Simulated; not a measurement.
# BeBrF (built on the sites of a database entry of BaBrF): from the cell to its phonons

Aim: the vibrations of BeBrF (built on the sites of a database entry of BaBrF), their spectra, and whether the structure is stable.

Method: DFT PBEsol, scalar-relativistic, plane waves, PAW.

The structure was built from a prototype and need not be the compound's stable phase.

## Step 1: The starting structure

It takes space group P4/nmm (No. 129, tetragonal). Conventional cell: a = 3.068 Å, b = 3.068 Å, c = 5.063 Å, α = 90.00°, β = 90.00°, γ = 90.00°. Be has 4 F at 1.81 Å and 6 Br at 2.31 to 2.74 Å nearest. Nearest to Br lie 6 Be at 2.31 to 2.74 Å and 4 F at 2.34 Å and 4 Br at 2.65 Å. Nearest to F lie 4 Be at 1.81 Å. Farther neighbours and most contacts between anions are not listed.

## Step 2: Rough relaxation

A rough relaxation comes first, because large forces or stress need no tight tolerances yet.

File input.yaml:

```yaml
crystal:
  lattice:
    - [3.06761, 0.0, 0.0]
    - [0.0, 3.06761, 0.0]
    - [0.0, 0.0, 5.06346]
  atoms:
    - { symbol: Be, position: [0.5, 0.0, 0.1911] }
    - { symbol: Be, position: [0.0, 0.5, 0.8089] }
    - { symbol: Br, position: [0.5, 0.0, 0.6497] }
    - { symbol: Br, position: [0.0, 0.5, 0.3503] }
    - { symbol: F, position: [0.0, 0.0, 0.0] }
    - { symbol: F, position: [0.5, 0.5, 0.0] }
kpoints:
  mp_grid: { grid: [6, 6, 4] }
hamiltonian:
  xc: pbesol
scf:
  occupations: { method: gaussian, width: 0.1 }
output:
  forces: true
  stress: true
  eigenvalues: true
relax:
  adjacent_minimum: "off"
  f_tol: 0.05
  max_steps: 80
  cell: { stress_tol: 0.5 }
```

Launch:

```
dft run input.yaml --threads 8 --pin off --max-ram 14336MiB --backend cpu --events-out ev --progress --plain --runs-dir out
```

Numbers of over 12 decimals in the logs are rounded to 6 here.

The log of the run:

```text
The last accepted step is kept in <dir> (removed where the run ends without a failure and the disk answers)
Engine: dft, x86_64-unknown-linux-gnu
Pseudopotentials: kind: paw
Pseudopotential: Be, paw, valence charge 2, recommended cutoff 420 eV (normal), Be.paw
Pseudopotential: Br, paw, valence charge 7, recommended cutoff 420 eV (normal), Br.paw
[...]
cell:  # Å, volume = 85.9322 Å³
    - [3.246485, 0, 0.0]
    - [0, 3.246485, 0.0]
    - [0.0, 0.0, 8.153223]
  atoms:
    - { symbol: Be, position: [0.5, 0, 0.124449] }
    - { symbol: Be, position: [0, 0.5, 0.875551] }
    - { symbol: Br, position: [0.5, 0, 0.700699] }
    - { symbol: Br, position: [0, 0.5, 0.299301] }
    - { symbol: F, position: [0, 0, 7.422923319791372e-19] }
    - { symbol: F, position: [0.5, 0.5, 7.422923319791369e-19] }
[key lines of the parts left out:]
SCF converged after 5 iterations
Free energy (F): -7257.156158 eV
Fermi energy:    6.299176 eV
P = ⅓ Tr σ = 0.0201 GPa (0.201 kbar)
```

Run time: 8 s. Hardware: 8 threads of AMD EPYC 9R14 (Zen 4), shared host; peak memory 0.52 GiB.

The steps of the relaxation:

| step | energy less that of the first step (eV) | largest force component (eV/Å) | pressure (GPa) | volume (Å³) |
| --- | --- | --- | --- | --- |
| 1 | 0.0000 | 1.9346 | 118.43 | 47.65 |
| 2 | -3.2998 | 0.7118 | 72.20 | 53.01 |
| 3 | -5.3532 | 0.3042 | 39.46 | 58.71 |
| 4 | -6.4016 | 0.5574 | 18.13 | 63.90 |
| 5 | -6.8810 | 0.7116 | 5.10 | 67.81 |
| 6 | -7.1833 | 0.6448 | 2.59 | 68.17 |
| 7 | -7.3230 | 0.0149 | -0.21 | 68.83 |
| 8 | -7.3239 | 0.0777 | 0.74 | 68.77 |
| 9 | -7.3252 | 0.0032 | -0.27 | 68.99 |
| 10* | -8.3211 | 0.0541 | 13.76 | 68.99 |
| 11 | -8.6985 | 0.0950 | 8.40 | 72.04 |
| 12 | -8.9366 | 0.0478 | 5.16 | 74.67 |
| 13 | -9.0626 | 0.0953 | 1.96 | 77.32 |
| 14 | -9.0954 | 0.0712 | -0.17 | 79.92 |
| 15 | -9.0959 | 0.0966 | -0.64 | 79.94 |
| 16 | -9.0992 | 0.0107 | 0.08 | 79.60 |
| 17* | -9.2324 | 0.0238 | 1.81 | 79.60 |
| 18 | -9.2732 | 0.0198 | 0.76 | 82.19 |
| 19 | -9.2775 | 0.0401 | 0.13 | 84.72 |
| 20* | -9.2991 | 0.0410 | 0.32 | 84.72 |
| 21 | -9.2999 | 0.0122 | 0.00 | 85.93 |
| 22* | -9.3026 | 0.0121 | 0.02 | 85.93 |

Relaxation steps marked * repeat the geometry before them on a plane-wave basis chosen anew for their cell, so energy and pressure can jump there.

Forces are held to the 16 operations that the run works with; a distortion that breaks them can't arise in this run.

| cell as run | before | after | change |
| --- | --- | --- | --- |
| a (Å) | 3.068 | 3.246 | +5.8 % |
| b (Å) | 3.068 | 3.246 | +5.8 % |
| c (Å) | 5.063 | 8.153 | +61.0 % |
| volume (Å³/atom) | 7.94 | 14.32 | +80.3 % |

The atoms that moved most (Å, as changes of fractional coordinates times the final cell):

| atom | dx | dy | dz | length |
| --- | --- | --- | --- | --- |
| Be1 | 0.000 | 0.000 | -0.543 | 0.543 |
| Be2 | 0.000 | 0.000 | 0.543 | 0.543 |
| Br3 | 0.000 | 0.000 | 0.416 | 0.416 |
| Br4 | 0.000 | 0.000 | -0.416 | 0.416 |

A gap read on the k-mesh alone can miss the band edges.

This step gave:

```
pressure           : 0.02012 GPa
gap on the k-mesh  : 1.058 eV
volume per atom    : 14.32 Å³
direct gap on mesh : 2.591 eV
```

In this step the volume went from 7.94 to 14.32 Å³/atom.

## Step 3: Relaxation

Harmonic phonons are second derivatives at a point where the forces vanish, and they are wanted at zero stress, so atoms and cell are relaxed first.

File input.yaml:

```yaml
crystal:
  lattice:
    - [3.2464848874, 0.0, 0.0]
    - [0.0, 3.2464848874, 0.0]
    - [0.0, 0.0, 8.1532228881]
  atoms:
    - { symbol: Be, position: [0.5, 0.0, 0.1244492466] }
    - { symbol: Be, position: [0.0, 0.5, 0.8755507534] }
    - { symbol: Br, position: [0.5, 0.0, 0.7006988946] }
    - { symbol: Br, position: [0.0, 0.5, 0.2993011054] }
    - { symbol: F, position: [0.0, 0.0, 0.0] }
    - { symbol: F, position: [0.5, 0.5, 0.0] }
kpoints:
  mp_grid: { grid: [8, 8, 4] }
hamiltonian:
  xc: pbesol
scf:
  occupations: { method: gaussian, width: 0.02 }
output:
  forces: true
  stress: true
  eigenvalues: true
  write_density: true
  write_potential: true
  elf: true
  volumetric_format: npy
relax:
  adjacent_minimum: "off"
  f_tol: 0.005
  max_steps: 80
  cell: { stress_tol: 0.05 }
```

The log of the run:

```text
[...]
Crystal: 6 atoms, lattice volume = 85.932 Å³
Basis set: ecut = 420 eV, 1707 PW (Γ), exchange–correlation on 48×48×120 points (8 copies of the dense FFT grid, shifted against one another)
Bands: 22, of which v1, the nominal top of the filled ones, is band 16 counted from 1 (15 counted from 0)
Symmetry: 16 space group operations
[...]
k-points: 45 of 256
[...]
SCF iter   1: F=—  HF=-7257.196616 eV  |F-HF|=—  |Δ(HF+E_count)|=         —  Δρ=1.19e-2  dr2=1.28e-1  ethr=1.77e-3  ⟨swp⟩=7.9  Hψ=5879  notcnv=0
[...]
SCF iter   7: F=-7257.165339 eV  HF=-7257.165339 eV  |F-HF|=5.10e-9  |Δ(HF+E_count)|=   7.00e-8  Δρ=3.41e-6  dr2=2.24e-8  ethr=3.13e-10  ⟨swp⟩=15.6  Hψ=8326  notcnv=0
SCF 1 converged in 7 iterations: F = -7257.165339 eV  dr2 = 2.24e-8
[...]
relax step   1: F+E_penalty+E_count = -7257.16533949 eV  Δ(F+E_penalty+E_count) = +0.000e0 eV  max|allowed force component| = 1.172e-2 eV/Å  Δτ_max = 0.0000 Å  P = -0.029 GPa  Ω = 85.932 Å³  (7 SCF iters, dr2 threshold 1.00e-7 eV, accepted)
Crystal: 6 atoms, lattice volume = 86.415 Å³
[...]
SCF iter   6: F=-7257.164868 eV  HF=-7257.164868 eV  |F-HF|=4.10e-9  |Δ(HF+E_count)|=   7.00e-8  Δρ=4.85e-6  dr2=1.28e-8  ethr=1.48e-10  ⟨swp⟩=11.6  Hψ=8024  notcnv=0
SCF 2 converged in 6 iterations: F = -7257.164868 eV  dr2 = 1.28e-8
relax step   2: F+E_penalty+E_count = -7257.16486802 eV  Δ(F+E_penalty+E_count) = +4.715e-4 eV  max|allowed force component| = 3.379e-2 eV/Å  Δτ_max = 0.0205 Å  P = +0.088 GPa  Ω = 86.415 Å³  energy of the carried Pulay correction = -8.831e-4 eV  (6 SCF iters, dr2 threshold 4.72e-8 eV, accepted)
Crystal: 6 atoms, lattice volume = 86.606 Å³
[...]
SCF iter   5: F=-7257.164649 eV  HF=-7257.164649 eV  |F-HF|=2.44e-8  |Δ(HF+E_count)|=   3.66e-8  Δρ=6.90e-6  dr2=3.34e-8  ethr=8.09e-10  ⟨swp⟩=11.5  Hψ=8113  notcnv=0
SCF 3 converged in 5 iterations: F = -7257.164649 eV  dr2 = 3.34e-8
relax step   3: F+E_penalty+E_count = -7257.16464886 eV  Δ(F+E_penalty+E_count) = +2.192e-4 eV  max|allowed force component| = 1.119e-2 eV/Å  Δτ_max = 0.0026 Å  P = +0.066 GPa  Ω = 86.606 Å³  energy of the carried Pulay correction = -1.231e-3 eV  (5 SCF iters, dr2 threshold 2.59e-7 eV, accepted)
[...]
relax step   4: F+E_penalty+E_count = -7257.16478448 eV  Δ(F+E_penalty+E_count) = -1.356e-4 eV  max|allowed force component| = 4.003e-3 eV/Å  Δτ_max = 0.0009 Å  P = +0.025 GPa  Ω = 86.592 Å³  energy of the carried Pulay correction = -1.207e-3 eV  (4 SCF iters, dr2 threshold 6.87e-8 eV, accepted)
[...]
relax step   5: F+E_penalty+E_count = -7257.16623810 eV  Δ(F+E_penalty+E_count) = -1.454e-3 eV  max|allowed force component| = 4.261e-3 eV/Å  Δτ_max = 0.0000 Å  P = +0.057 GPa  Ω = 86.592 Å³  stress off target by 9.13e-2 GPa  SCF on the basis re-selected at this cell (its energy is not comparable with the rows above)  (6 SCF iters)
[...]
relax step   6: F+E_penalty+E_count = -7257.16578357 eV  Δ(F+E_penalty+E_count) = +4.545e-4 eV  max|allowed force component| = 8.265e-3 eV/Å  Δτ_max = 0.0075 Å  P = +0.046 GPa  Ω = 86.876 Å³  energy of the carried Pulay correction = -5.523e-4 eV  (5 SCF iters, dr2 threshold 2.08e-8 eV, accepted)
[...]
relax step   7: F+E_penalty+E_count = -7257.16559653 eV  Δ(F+E_penalty+E_count) = +1.870e-4 eV  max|allowed force component| = 7.227e-4 eV/Å  Δτ_max = 0.0021 Å  P = +0.006 GPa  Ω = 86.982 Å³  energy of the carried Pulay correction = -7.573e-4 eV  (5 SCF iters, dr2 threshold 6.41e-9 eV, accepted)
[...]
SCF iter   5: F=-7257.166384 eV  HF=-7257.166384 eV  |F-HF|=2.18e-11  |Δ(HF+E_count)|=  2.82e-11  Δρ=2.10e-7  dr2=5.42e-11  ethr=1.00e-12  ⟨swp⟩=7.8  Hψ=5273  notcnv=0
SCF 8 converged in 5 iterations: F = -7257.166384 eV  dr2 = 5.42e-11
relax step   8: F+E_penalty+E_count = -7257.16638413 eV  Δ(F+E_penalty+E_count) = -7.876e-4 eV  max|allowed force component| = 6.176e-4 eV/Å  Δτ_max = 0.0000 Å  P = +0.014 GPa  Ω = 86.982 Å³  stress off target by 2.90e-2 GPa  SCF on the basis re-selected at this cell (its energy is not comparable with the rows above)  (5 SCF iters)
[...]
SCF converged after 5 iterations
Free energy (F): -7257.166384 eV
[...]
Internal energy: -7257.166384 eV  (E = F + TS)
E sigma→0 (E₀):  -7257.166384 eV
Fermi energy:    6.151197 eV
[...]
--- Forces (eV/Å), atoms counted from 1 ---
  atom   1  Be     0.00000000     0.00000000     0.00061756
  atom   2  Be    -0.00000000     0.00000000    -0.00061756
  atom   3  Br    -0.00000000     0.00000000     0.00009528
  atom   4  Br     0.00000000     0.00000000    -0.00009528
  atom   5  F     -0.00000000     0.00000000    -0.00000000
  atom   6  F      0.00000000     0.00000000     0.00000000
  max |Σ_I F_I| component: 2.07e-17 eV/Å
--- Stress (GPa, compression-positive) ---
        0.006274       0.000000      -0.000000
        0.000000       0.006274       0.000000
       -0.000000       0.000000       0.028968
  P = ⅓ Tr σ = 0.0138 GPa (0.138 kbar)
--- Band table (eV; the first three rows and the last of 45) ---
  k-point 0: bands = [... 12 lower, 4.7843, 4.7843, 4.8881, 4.8881, 8.1037, 8.9023, 10.2291, 11.8040, ... 2 higher]
  k-point 1: bands = [... 12 lower, 4.7166, 4.7166, 4.9609, 4.9609, 8.3254, 8.8589, 10.2922, 11.6936, ... 2 higher]
  k-point 2: bands = [... 12 lower, 4.6764, 4.6764, 5.0063, 5.0063, 8.6262, 8.7285, 10.3848, 11.5407, ... 2 higher]
  k-point 44: bands = [... 12 lower, 2.0936, 2.0936, 4.0886, 4.0886, 6.6805, 6.6805, 11.0859, 11.0859, ... 2 higher]
--- Relaxed structure (6 steps of the walk, 6 accepted, 2 SCFs on fresh bases) ---
[...]
cell:  # Å, volume = 86.9821 Å³
    - [3.244337, 0, 0.0]
    - [0, 3.244337, 0.0]
    - [0.0, 0.0, 8.263764]
  atoms:
    - { symbol: Be, position: [0.500000, 0, 0.122845] }
    - { symbol: Be, position: [0, 0.500000, 0.877155] }
    - { symbol: Br, position: [0.500000, 0, 0.704601] }
    - { symbol: Br, position: [0, 0.500000, 0.295399] }
    - { symbol: F, position: [0, 0, 0] }
    - { symbol: F, position: [0.500000, 0.500000, 0] }
```

Wall time 4.4 s (8 threads); peak memory 0.55 GiB; 28 s of CPU time.

The steps of the relaxation:

| step | energy less that of the first step (eV) | largest force component (eV/Å) | pressure (GPa) | volume (Å³) |
| --- | --- | --- | --- | --- |
| 1 | 0.0000 | 0.0117 | -0.03 | 85.93 |
| 2 | 0.0005 | 0.0338 | 0.09 | 86.41 |
| 3 | 0.0007 | 0.0112 | 0.07 | 86.61 |
| 4 | 0.0006 | 0.0040 | 0.02 | 86.59 |
| 5* | -0.0009 | 0.0043 | 0.06 | 86.59 |
| 6 | -0.0004 | 0.0083 | 0.05 | 86.88 |
| 7 | -0.0003 | 0.0007 | 0.01 | 86.98 |
| 8* | -0.0010 | 0.0006 | 0.01 | 86.98 |

Relaxation steps marked * repeat the geometry before them on a plane-wave basis chosen anew for their cell, so energy and pressure can jump there.

Forces are held to the 16 operations that the run works with; a distortion that breaks them can't arise in this run.

| conventional cell, symmetrised | before | after | change |
| --- | --- | --- | --- |
| a (Å) | 3.246 | 3.244 | -0.1 % |
| b (Å) | 3.246 | 3.244 | -0.1 % |
| c (Å) | 8.153 | 8.264 | +1.4 % |
| volume (Å³/atom) | 14.32 | 14.50 | +1.2 % |

The atoms that moved most (Å, as changes of fractional coordinates times the final cell):

| atom | dx | dy | dz | length |
| --- | --- | --- | --- | --- |
| Br4 | 0.000 | 0.000 | -0.032 | 0.032 |
| Br3 | 0.000 | 0.000 | 0.032 | 0.032 |
| Be2 | 0.000 | 0.000 | 0.013 | 0.013 |
| Be1 | 0.000 | 0.000 | -0.013 | 0.013 |

The relaxed structure:

```xyz
6
Lattice="3.2443 0.0000 0.0000 0.0000 3.2443 0.0000 0.0000 0.0000 8.2638" Properties=species:S:1:pos:R:3 pbc="T T T"
Be    1.6222    0.0000    1.0152
Be    0.0000    1.6222    7.2486
Br    1.6222    0.0000    5.8227
Br    0.0000    1.6222    2.4411
F     0.0000    0.0000    0.0000
F     1.6222    1.6222    0.0000
```

This step gave:

- pressure: 0.01384 GPa
- gap on the k-mesh: 1.059 eV
- volume per atom: 14.50 Å³
- direct gap on mesh: 2.592 eV

Valence density in the ac plane at fractional y = 0.000, with atoms of Be and Br and F within 0.2 Å of it. It is the smooth field of the valence electrons, not physical close to the nuclei.

Values in e/Å³, 24 rows by 14 columns, each cell a mean:
```
 9  6  3  1  0  0  0  0  0  0  0  1  3  7
 2  2  1  0  0  0  0  0  0  0  0  0  1  2
 0  0  0  0  0  0  0  0  0  0  0  0  0  0
 0  0  0  0  0  0  0  0  0  0  0  0  0  0
 0  0  0  0  1  1  1  1  1  1  1  0  0  0
 0  0  0  1  1  1  1  1  1  1  1  1  0  0
 0  0  0  1  1  1  0  0  1  1  1  1  0  0
 0  0  0  1  1  1  1  0  1  1  1  1  0  0
 0  0  0  0  1  1  1  1  1  1  1  0  0  0
 0  0  0  0  0  1  1  1  1  1  0  0  0  0
 0  0  0  0  0  0  0  0  0  0  0  0  0  0
 0  0  0  0  0  0  0  0  0  0  0  0  0  0
 0  0  0  0  0  0  0  0  0  0  0  0  0  0
 0  0  0  0  0  0  0  0  0  0  0  0  0  0
 0  0  0  0  0  0  0  0  0  0  0  0  0  0
 0  0  0  0  0  0  0  0  0  0  0  0  0  0
 0  0  0  0  0  0  0  0  0  0  0  0  0  0
 0  0  0  0  0  0  0  0  0  0  0  0  0  0
 0  0  0  0  0  0  0  0  0  0  0  0  0  0
 0  0  0  0  0  0  0  0  0  0  0  0  0  0
 0  0  0  0  0  0  0  0  0  0  0  0  0  0
 1  1  1  0  0  0  0  0  0  0  0  0  1  1
 6  4  2  1  0  0  0  0  0  0  0  1  2  4
13  9  4  1  0  0  0  0  0  0  0  2  5 10
```
Columns run along a (3.2 Å), rows up along c (8.3 Å). Atoms in or near the plane, at fractional coordinates: Be at (0.50, 0.12), Br at (0.50, 0.70), F at (0.00, 0.00).

Electrostatic potential energy in the ac plane at fractional y = 0.000, with atoms of Be and Br and F within 0.2 Å of it. With pseudopotentials it is smooth inside the atoms' cores, unlike the true potential.

Ten even steps from '0' (-62 eV) to '9' (11 eV), each cell a mean:
```
23469999999999643
66799999999999976
99999999999999999
99999999999999999
99999876556789999
99998520000258999
99987300000037899
99987300000037899
99998742112478999
99999987777899999
99999999999999999
99999999999999999
99999999999999999
99999999999999999
99999999999999999
99999999999999999
99999999999999999
99999999999999999
99999888778889999
99998865445688999
99988642112468899
88888753223578888
34578876556788754
22358988888898532
```
Columns run along a (3.2 Å; values clipped at the 3rd and 97th percentile), rows up along c (8.3 Å). Atoms in or near the plane, at fractional coordinates: Be at (0.50, 0.12), Br at (0.50, 0.70), F at (0.00, 0.00).

ELF in the ac plane at fractional y = 0.000, with atoms of Be and Br and F within 0.2 Å of it. It is the smooth field of the valence electrons, not physical close to the nuclei.

Ten even steps from '_' (0.00) to '@' (0.90), each cell a mean:
```
####%%%%**--..________..--**%%%%##
%%%%##++--..____________..--++##%%
==--::..__....::----::....__..::--
______..--++**##%%%%##**++--..____
__..--**%%@@@@@@@@@@@@@@@@%%**--..
..::++%%@@@@%%++----++%%@@@@%%++::
__::++%%@@%%==________==%%@@%%++::
__..++%%@@@@++..____..++@@@@%%++..
__..==%%@@@@@@%%####%%@@@@@@%%==..
____--**%%@@@@@@@@@@@@@@@@%%**--__
____..--++##%%%%%%%%%%%%##++--..__
________..::--==++++==--::..______
__________________________________
__________________________________
__________________________________
__________________________________
____..........________..........__
..................................
........::::::::....::::::::......
____......::..________..::......__
............____________..........
####**++==--..________..--==++**##
%%%%@@%%##++::________::++##%%@@%%
++**%%@@%%++::________::++%%@@%%**
```
Columns run along a (3.2 Å), rows up along c (8.3 Å). Atoms in or near the plane, at fractional coordinates: Be at (0.50, 0.12), Br at (0.50, 0.70), F at (0.00, 0.00).

In this step the volume went from 14.32 to 14.50 Å³/atom.

## Step 4: Relaxing to small forces for the phonons

Phonons need a cell at rest on their own settings, so the relaxation is repeated with tight tolerances on forces and stress on the k mesh and occupations of the first response run.

File input.yaml:

```yaml
crystal:
  lattice:
    - [3.2443368354, 0.0, 0.0]
    - [0.0, 3.2443368354, 0.0]
    - [0.0, 0.0, 8.263763817]
  atoms:
    - { symbol: Be, position: [0.5, 0.0, 0.122845306] }
    - { symbol: Be, position: [0.0, 0.5, 0.877154694] }
    - { symbol: Br, position: [0.5, 0.0, 0.7046005311] }
    - { symbol: Br, position: [0.0, 0.5, 0.2953994689] }
    - { symbol: F, position: [0.0, 0.0, 0.0] }
    - { symbol: F, position: [0.5, 0.5, 0.0] }
kpoints:
  mp_grid: { grid: [8, 8, 4] }
hamiltonian:
  xc: pbesol
scf:
  occupations: { method: fixed }
output:
  forces: true
  stress: true
  eigenvalues: true
relax:
  adjacent_minimum: "off"
  f_tol: 0.001
  max_steps: 60
  cell: { stress_tol: 0.01 }
```

The log of the run:

```text
[...]
Crystal: 6 atoms, lattice volume = 86.982 Å³
Basis set: ecut = 420 eV, 1707 PW (Γ), exchange–correlation on 48×48×120 points (8 copies of the dense FFT grid, shifted against one another)
Bands: 22, of which v1, the nominal top of the filled ones, is band 16 counted from 1 (15 counted from 0)
Symmetry: 16 space group operations
[...]
k-points: 45 of 256
[...]
--- Relaxed structure (5 steps of the walk, 5 accepted, 2 SCFs on fresh bases) ---
[...]
cell:  # Å, volume = 87.1369 Å³
    - [3.244341, 0, 0]
    - [0, 3.244341, 0]
    - [0, 0, 8.278454]
  atoms:
    - { symbol: Be, position: [0.5, 0, 0.122642] }
    - { symbol: Be, position: [0, 0.5, 0.877358] }
    - { symbol: Br, position: [0.5, 0, 0.705095] }
    - { symbol: Br, position: [0, 0.5, 0.294905] }
    - { symbol: F, position: [0, 0, 0] }
    - { symbol: F, position: [0.5, 0.5, 0] }
[key lines of the parts left out:]
SCF converged after 6 iterations
Free energy (F): -7257.166407 eV
Fermi energy:    5.600891 eV
P = ⅓ Tr σ = 0.0018 GPa (0.018 kbar)
```

Wall time 3.5 s (8 threads); peak memory 0.55 GiB.

Relaxation path:

| step | energy less that of the first step (eV) | largest force component (eV/Å) | pressure (GPa) | volume (Å³) |
| --- | --- | --- | --- | --- |
| 1 | 0.0000 | 0.0006 | 0.01 | 86.98 |
| 2 | 0.0001 | 0.0005 | 0.00 | 87.05 |
| 3 | 0.0002 | 0.0035 | -0.01 | 87.10 |
| 4 | 0.0002 | 0.0006 | 0.00 | 87.11 |
| 5* | 0.0000 | 0.0006 | 0.01 | 87.11 |
| 6 | 0.0000 | 0.0001 | 0.00 | 87.14 |
| 7* | 0.0000 | 0.0001 | 0.00 | 87.14 |

Relaxation steps marked * repeat the geometry before them on a plane-wave basis chosen anew for their cell, so energy and pressure can jump there.

The run keeps the 16 symmetry operations that it works with, so distortions that break them were not tested.

| conventional cell, symmetrised | before | after | change |
| --- | --- | --- | --- |
| a (Å) | 3.244 | 3.244 | +0.0 % |
| b (Å) | 3.244 | 3.244 | +0.0 % |
| c (Å) | 8.264 | 8.278 | +0.2 % |
| volume (Å³/atom) | 14.50 | 14.52 | +0.2 % |

The relaxed structure:

```cif
data_structure
_symmetry_space_group_name_H-M 'P 1'
_symmetry_Int_Tables_number 1
_cell_length_a 3.2443
_cell_length_b 3.2443
_cell_length_c 8.2785
_cell_angle_alpha 90.000
_cell_angle_beta 90.000
_cell_angle_gamma 90.000
_cell_volume 87.14
loop_
_atom_site_label
_atom_site_type_symbol
_atom_site_fract_x
_atom_site_fract_y
_atom_site_fract_z
_atom_site_occupancy
Be1 Be 0.50000 0.00000 0.12264 1
Be2 Be 0.00000 0.50000 0.87736 1
Br3 Br 0.50000 0.00000 0.70509 1
Br4 Br 0.00000 0.50000 0.29491 1
F5 F 0.00000 0.00000 0.00000 1
F6 F 0.50000 0.50000 0.00000 1
```

Numbers from this step:

```
pressure          : 0.001763 GPa
gap on the k-mesh : 1.060 eV
volume per atom   : 14.52 Å³
```

The largest force component left is 0.080 meV/Å and the pressure is 0.002 GPa, within the tolerances set. The cell now holds 14.52 Å³/atom.

(Continued in part 2 of 3.)

[Logs are printed without paths, hosts, clocks, repeated set-up lines and the standing remarks that a program may print on its own settings, such as how far it seeks lower states.]

[Hosts, paths, dates, database ids (printed as entryN), source tags and the programs' standing remarks are cut or masked in the printed files.]
